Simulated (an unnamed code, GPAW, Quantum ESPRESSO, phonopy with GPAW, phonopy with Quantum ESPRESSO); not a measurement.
## CaI2 (P-3m1): modes at Γ in several programs

Is this structure of CaI2 (P-3m1) stable at the zone centre, and do the programs agree?

Program: the unnamed code. Level of theory: DFT LDA, scalar-relativistic, plane waves, PAW (first level). Results are calculated unless marked as measured.

### 1. Set-up

The cell holds 3 atoms: 1 Ca and 2 I. Its edges and angles: a = 4.450 Å, b = 4.450 Å, c = 20.000 Å, α = 90.0°, β = 90.0°, γ = 120.0°. Vacuum lies along c.

### 2. A probe with smearing

A cheap run with smearing and empty bands tells whether the crystal has a gap, which sets the smearing width and the k meshes later on.

The input, input.yaml:

```yaml
crystal:
  lattice:
    - [4.45, 0.0, 0.0]
    - [-2.225, 3.85381, 0.0]
    - [0.0, 0.0, 20.0]
  atoms:
    - { symbol: Ca, position: [0.0, 0.0, 0.5] }
    - { symbol: I, position: [0.333333, 0.666667, 0.5825] }
    - { symbol: I, position: [0.666667, 0.333333, 0.4175] }
  periodic: [true, true, false]
kpoints:
  mp_grid: { grid: [6, 6, 1] }
hamiltonian:
  xc: lda
scf:
  occupations: { method: gaussian, width: 0.1 }
output:
  forces: true
  stress: true
  eigenvalues: true
```

Run with:

```sh
$ dft run input.yaml --threads 2 --pin off --max-ram 5120MiB --backend cpu --events-out ev --progress --plain --runs-dir out
```

Numbers of over 12 decimals in the logs are rounded to 6 here.

The log of the run:

```text
Warning: crystal.periodic: the lattice vector that does not repeat stood 0.000° off the slab's normal, 20.000 Å along it as the deck builds it. The run solves the slab on a vector along the normal, 30.400 Å long, with every atom where it was (on the deck's vector they left 16.70 Å outside them, and the widest stretch free of ions among them is 1.65 Å). A fractional position that the run reports is one of the run's ce [...]
Warning: the atoms were moved onto the symmetric positions of the space group found under crystal.symmetry.tolerance 1.0e-5 (fractional; no operation is sought that the atoms, as they stand in a round, miss by more than twice it, and no atom is moved by as much as it), and the run uses the moved positions. Before a round's move an operation carried an atom to 4.45e-6 Å from where it should land, the largest such dist [...]
[...]
E_closure    = -0.000000  (closes the sum)
  Σ components = -16489.124833   (vs F -16489.124833, Δ=0.00e0)
--- Forces (eV/Å), atoms counted from 1 ---
  atom   1  Ca     0.00000000     0.00000000     0.00000000
  atom   2  I      0.00000000    -0.00000000     0.19211876
  atom   3  I     -0.00000000     0.00000000    -0.19211876
  max |Σ_I F_I| component: 5.78e-19 eV/Å
--- 2D stress c σ (N/m, compression-positive) ---
       -0.121134       0.000000       0.000000
        0.000000      -0.121134       0.000000
        0.000000       0.000000       0.000000
  P = ½ c Tr σ = -0.1211 N/m
--- Band table (eV; the first three rows and the last of 7) ---
  k-point 0: bands = [... 18 lower, -7.7143, -7.1549, -6.8655, -6.8655, -2.4196, -2.3161, -2.3161, -1.6255, ... 1 higher]
  k-point 1: bands = [... 18 lower, -7.7222, -7.5013, -7.0541, -6.9863, -2.5811, -2.0128, -1.8298, -1.5281, ... 1 higher]
  k-point 2: bands = [... 18 lower, -7.9470, -7.7206, -7.3985, -7.1737, -2.9339, -1.5080, -1.5008, -1.0324, ... 1 higher]
  k-point 6: bands = [... 18 lower, -8.6665, -7.9390, -7.5484, -7.5484, -2.0854, -1.6976, -1.6976, -0.7216, ... 1 higher]
[key lines of the parts left out:]
SCF converged after 6 iterations
Free energy (F): -16489.124833 eV
Fermi energy:    -4.969983 eV
```

The job ended after 3.4 s (2 threads of Intel Xeon 6975P-C (Granite Rapids), shared host; peak memory 0.67 GiB).

Worked out from the results:

- gap on the k-mesh: 3.792 eV
- area per atom: 5.716 Å²

A gap of 3.8 eV opens on this mesh, so the crystal is taken as an insulator.

### 3. Relaxing the cell and atoms

Harmonic phonons need atoms free of forces, and the cell at zero pressure is wanted, so the reference level first brings cell and atoms to rest.

input.yaml, the sections that differ from step 2:

```yaml
scf:
  occupations: { method: gaussian, width: 0.02 }
output:
  forces: true
  stress: true
  eigenvalues: true
  write_density: true
  write_potential: true
  elf: true
  volumetric_format: npy
relax:
  adjacent_minimum: "off"
  f_tol: 0.005
  max_steps: 80
  cell: { stress_2d_tol: 0.02 }
# crystal, kpoints, hamiltonian: as in step 2
```

The log of the run:

```text
[...]
Crystal: 3 atoms, lattice volume = 521.343 Å³
Basis set: ecut = 420 eV, 10247 PW (Γ)
Bands: 27, of which v1, the nominal top of the filled ones, is band 22 counted from 1 (21 counted from 0)
Symmetry: 12 space group operations
[...]
k-points: 7 of 36
[...]
SCF iter   1: F=—  HF=-16489.125768 eV  |F-HF|=—  |Δ(HF+E_count)|=         —  Δρ=2.00e-3  dr2=1.13e-2  ethr=1.77e-3  ⟨swp⟩=22.7  Hψ=1868  notcnv=0
[...]
SCF iter   8: F=-16489.124833 eV  HF=-16489.124833 eV  |F-HF|=9.46e-11  |Δ(HF+E_count)|=   1.99e-9  Δρ=1.81e-7  dr2=2.30e-10  ethr=5.76e-12  ⟨swp⟩=7.6  Hψ=1131  notcnv=0
SCF 1 converged in 8 iterations: F = -16489.124833 eV  dr2 = 2.30e-10
[...]
relax step   1: F+E_penalty+E_count = -16489.12483324 eV  Δ(F+E_penalty+E_count) = +0.000e0 eV  max|allowed force component| = 1.921e-1 eV/Å  Δτ_max = 0.0000 Å  P = -0.121 N/m  Ω = 521.343 Å³  fix = [c, alpha, beta]  reactions: c -0.000 N/m  (8 SCF iters, dr2 threshold 1.00e-7 eV, accepted)
[...]
relax step   2: F+E_penalty+E_count = -16489.14078019 eV  Δ(F+E_penalty+E_count) = -1.595e-2 eV  max|allowed force component| = 9.092e-2 eV/Å  Δτ_max = 0.0944 Å  P = -0.550 N/m  Ω = 512.505 Å³  energy of the carried Pulay correction = +2.760e-4 eV  fix = [c, alpha, beta]  reactions: c -0.000 N/m  (6 SCF iters, dr2 threshold 3.00e-7 eV, accepted)
[...]
relax step   4: F+E_penalty+E_count = -16489.14920818 eV  Δ(F+E_penalty+E_count) = -3.732e-3 eV  max|allowed force component| = 1.189e-2 eV/Å  Δτ_max = 0.0104 Å  P = +0.004 N/m  Ω = 498.080 Å³  energy of the carried Pulay correction = +7.367e-4 eV  fix = [c, alpha, beta]  reactions: c +0.000 N/m  (5 SCF iters, dr2 threshold 1.65e-7 eV, accepted)
[...]
relax step   6: F+E_penalty+E_count = -16489.14850950 eV  Δ(F+E_penalty+E_count) = +7.738e-4 eV  max|allowed force component| = 1.068e-3 eV/Å  Δτ_max = 0.0000 Å  P = -0.007 N/m  Ω = 497.396 Å³  fix = [c, alpha, beta]  reactions: c -0.000 N/m  stress off target by 6.56e-3 N/m on what of the cell is left free  SCF on the basis re-selected at this cell (its energy is not comparable with the rows above)  (6 SCF iters)
basis re-selected at this cell: Δ(F+E_penalty+E_count) = +7.738e-4 eV, ΔP = -0.000 N/m vs the last step (what re-selecting the basis moved, of the pressure what is left beyond the Pulay correction that the steps carried, after the strain that the cell walked since its last selection, with what the two solves' SCF thresholds leave and, on support functions, any second-order correction that the steps lacked; it is no m [...]
WARN: The output density's exchange-correlation potential varies sharply where the density is thin. Do not read a vacuum level from v_tot or v_xc, or from such a field of the output density. On a cell that repeats whose density bears no net charge and no dipole along the vacuum's axis use v_es (v_loc + v_h of the components); under efield.dipole_correction with no amplitude use v_es + v_field, which holds any externa [...]
SCF converged after 6 iterations
Free energy (F): -16489.148510 eV
[...]
Internal energy: -16489.148510 eV  (E = F + TS)
E sigma→0 (E₀):  -16489.148510 eV
Fermi energy:    -4.964139 eV
[...]
--- Forces (eV/Å), atoms counted from 1 ---
  atom   1  Ca     0.00000000     0.00000000     0.00000000
  atom   2  I     -0.00000000    -0.00000000    -0.00106781
  atom   3  I      0.00000000     0.00000000     0.00106781
  max |Σ_I F_I| component: 2.17e-19 eV/Å
--- 2D stress c σ (N/m, compression-positive) ---
       -0.006558       0.000000      -0.000000
        0.000000      -0.006558      -0.000000
       -0.000000      -0.000000      -0.000000
  P = ½ c Tr σ = -0.0066 N/m
--- Band table (eV; the first three rows and the last of 7) ---
  k-point 0: bands = [... 18 lower, -7.4783, -7.2936, -6.7363, -6.7363, -2.3272, -2.2475, -2.2475, -1.8821, ... 1 higher]
  k-point 1: bands = [... 18 lower, -7.5087, -7.4663, -7.1040, -6.9395, -2.5681, -1.9371, -1.9254, -1.5086, ... 1 higher]
  k-point 2: bands = [... 18 lower, -8.0427, -7.5609, -7.3102, -7.2947, -3.0162, -1.5366, -1.3876, -1.0025, ... 1 higher]
  k-point 6: bands = [... 18 lower, -8.6307, -8.0224, -7.6451, -7.6451, -1.9174, -1.7338, -1.7338, -0.6910, ... 1 higher]
--- Relaxed structure (5 steps of the walk, 5 accepted, 1 SCFs on fresh bases) ---
  F+E_penalty+E_count = -16489.14850950 eV   max|allowed force component| = 1.068e-3 eV/Å   (the final SCF, on the basis selected at the relaxed cell)
  cell:  # Å, volume = 497.3960 Å³
    - [4.346594, 0.0, 0]
    - [-2.173297, 3.764260, 0]
    - [0, 0, 30.400000]
  atoms:
    - { symbol: Ca, position: [0, 0, 0.328947] }
    - { symbol: I, position: [0.333333, 0.666667, 0.386618] }
    - { symbol: I, position: [0.666667, 0.333333, 0.271277] }
```

Run time: 22 s. Hardware: 2 threads; peak memory 0.7 GiB.

Relaxation path:

| step | energy less that of the first step (eV) | largest force component (eV/Å) | volume (Å³) |
| --- | --- | --- | --- |
| 1 | 0.0000 | 0.1921 | 521.34 |
| 2 | -0.0159 | 0.0909 | 512.51 |
| 3 | -0.0206 | 0.0344 | 508.40 |
| 4 | -0.0244 | 0.0119 | 498.08 |
| 5 | -0.0244 | 0.0011 | 497.40 |
| 6* | -0.0237 | 0.0011 | 497.40 |

Relaxation steps marked * repeat the geometry before them on a plane-wave basis chosen anew for their cell, so energy and pressure can jump there.

The run keeps the 12 symmetry operations that it works with, so distortions that break them were not tested.

```
cell as run  before  after  change
      a (Å)   4.450  4.347  -2.3 %
      b (Å)   4.450  4.347  -2.3 %
```

The atoms that moved most (Å, along periodic axes as changes of fractional coordinates times the final cell, across vacuum about the mean position):

| atom | dx | dy | dz | length |
| --- | --- | --- | --- | --- |
| I2 | 0.000 | 0.000 | 0.103 | 0.103 |
| I3 | 0.000 | 0.000 | -0.103 | 0.103 |

Final coordinates:

```
Ca I
1.0
     4.34659    0.00000    0.00000
    -2.17330    3.76426    0.00000
     0.00000    0.00000   30.40000
Ca I
1 2
Direct
  0.00000 0.00000 0.32895
  0.33333 0.66667 0.38662
  0.66667 0.33333 0.27128
```

Worked out from the results:

* gap on the k-mesh: 3.544 eV
* area per atom: 5.454 Å²

### 4. Tight relaxation

Linear response wants forces and stress near zero, so the relaxation is tightened. Mesh or smearing change with it, which can move the cell a little.

input.yaml, the sections that differ from step 3:

```yaml
crystal:
  lattice:
    - [4.3465936181, 0.0, 0.0]
    - [-2.173296809, 3.7642604932, 0.0]
    - [0.0, 0.0, 30.4]
  atoms:
    - { symbol: Ca, position: [0.0, 0.0, 0.3289473684] }
    - { symbol: I, position: [0.3333333333, 0.6666666667, 0.3866177849] }
    - { symbol: I, position: [0.6666666667, 0.3333333333, 0.271276952] }
  periodic: [true, true, false]
scf:
  occupations: { method: fixed }
relax:
  adjacent_minimum: "off"
  f_tol: 0.001
  max_steps: 60
  cell: { stress_2d_tol: 0.002 }
# kpoints, hamiltonian, output: as in step 3
```

The log of the run:

```text
[...]
Crystal: 3 atoms, lattice volume = 497.396 Å³
Basis set: ecut = 420 eV, 9779 PW (Γ)
Bands: 27, of which v1, the nominal top of the filled ones, is band 22 counted from 1 (21 counted from 0)
Symmetry: 12 space group operations
[...]
k-points: 7 of 36
[...]
SCF iter   1: F=—  HF=-16489.149662 eV  |F-HF|=—  |Δ(HF+E_count)|=         —  Δρ=2.06e-3  dr2=1.11e-2  ethr=1.77e-3  ⟨swp⟩=11.3  Hψ=1243  notcnv=0  defer=17
[...]
SCF iter   9: F=-16489.148510 eV  HF=-16489.148510 eV  |F-HF|=3.64e-11  |Δ(HF+E_count)|=  2.36e-10  Δρ=3.38e-8  dr2=8.79e-12  ethr=1.00e-12  ⟨swp⟩=6.6  Hψ=968  notcnv=0
SCF 1 converged in 9 iterations: F = -16489.148510 eV  dr2 = 8.79e-12
[...]
relax step   1: F+E_penalty+E_count = -16489.14850950 eV  Δ(F+E_penalty+E_count) = +0.000e0 eV  max|allowed force component| = 1.068e-3 eV/Å  Δτ_max = 0.0000 Å  P = -0.007 N/m  Ω = 497.396 Å³  fix = [c, alpha, beta]  reactions: c -0.000 N/m  (9 SCF iters, dr2 threshold 1.00e-7 eV, accepted)
[...]
relax step   2: F+E_penalty+E_count = -16489.14851185 eV  Δ(F+E_penalty+E_count) = -2.345e-6 eV  max|allowed force component| = 2.686e-4 eV/Å  Δτ_max = 0.0002 Å  P = -0.002 N/m  Ω = 497.344 Å³  energy of the carried Pulay correction = +1.687e-6 eV  fix = [c, alpha, beta]  reactions: c -0.000 N/m  (5 SCF iters, dr2 threshold 7.13e-11 eV, accepted)
[...]
relax step   4: F+E_penalty+E_count = -16489.14850603 eV  Δ(F+E_penalty+E_count) = +7.907e-6 eV  max|allowed force component| = 2.453e-4 eV/Å  Δτ_max = 0.0000 Å  P = -0.001 N/m  Ω = 497.288 Å³  fix = [c, alpha, beta]  reactions: c -0.000 N/m  stress off target by 1.02e-3 N/m on what of the cell is left free  SCF on the basis re-selected at this cell (its energy is not comparable with the rows above)  (10 SCF iters)
[...]
SCF converged after 10 iterations
Free energy (F): -16489.148506 eV
[...]
Internal energy: -16489.148506 eV  (E = F + TS)
E sigma→0 (E₀):  -16489.148506 eV
Fermi energy:    -6.735788 eV
[...]
--- Forces (eV/Å), atoms counted from 1 ---
  atom   1  Ca     0.00000000     0.00000000     0.00000000
  atom   2  I      0.00000000    -0.00000000     0.00024534
  atom   3  I     -0.00000000     0.00000000    -0.00024534
  max |Σ_I F_I| component: 8.67e-19 eV/Å
--- 2D stress c σ (N/m, compression-positive) ---
       -0.001018       0.000000      -0.000000
       -0.000000      -0.001018       0.000000
       -0.000000       0.000000      -0.000000
  P = ½ c Tr σ = -0.0010 N/m
--- Band table (eV; the first three rows and the last of 7) ---
  k-point 0: bands = [... 18 lower, -7.4782, -7.2937, -6.7358, -6.7358, -2.3263, -2.2470, -2.2470, -1.8816, ... 1 higher]
  k-point 1: bands = [... 18 lower, -7.5085, -7.4662, -7.1039, -6.9390, -2.5678, -1.9365, -1.9250, -1.5078, ... 1 higher]
  k-point 2: bands = [... 18 lower, -8.0430, -7.5608, -7.3102, -7.2945, -3.0161, -1.5359, -1.3868, -1.0016, ... 1 higher]
  k-point 6: bands = [... 18 lower, -8.6311, -8.0226, -7.6452, -7.6452, -1.9168, -1.7331, -1.7331, -0.6900, ... 1 higher]
--- Relaxed structure (3 steps of the walk, 3 accepted, 1 SCFs on fresh bases) ---
[...]
cell:  # Å, volume = 497.2877 Å³
    - [4.346121, -2.8864434730741785e-11, 0]
    - [-2.173060, 3.763851, 0]
    - [0, 0, 30.4]
  atoms:
    - { symbol: Ca, position: [0, 0, 0.328947] }
    - { symbol: I, position: [0.333333, 0.666667, 0.386615] }
    - { symbol: I, position: [0.666667, 0.333333, 0.271280] }
```

Run time: 15 s. Hardware: 2 threads; peak memory 0.69 GiB.

Little changed from the start: no atom moved by 0.005 Å and no cell edge by 0.1 %.

Numbers from this step:

```yaml
area_per_atom: 5.453 Å²
```

(Continued in part 2 of 3.)

[Host names and launcher messages were left out of these logs when they were recorded.]

[Logs are printed without paths, hosts, clocks, repeated set-up lines and the standing remarks that a program may print on its own settings, such as how far it seeks lower states.]

[Hosts, paths, dates, database ids (printed as entryN), source tags and the programs' standing remarks are cut or masked in the printed files.]

[This study's Quantum ESPRESSO runs used version 7.5.]
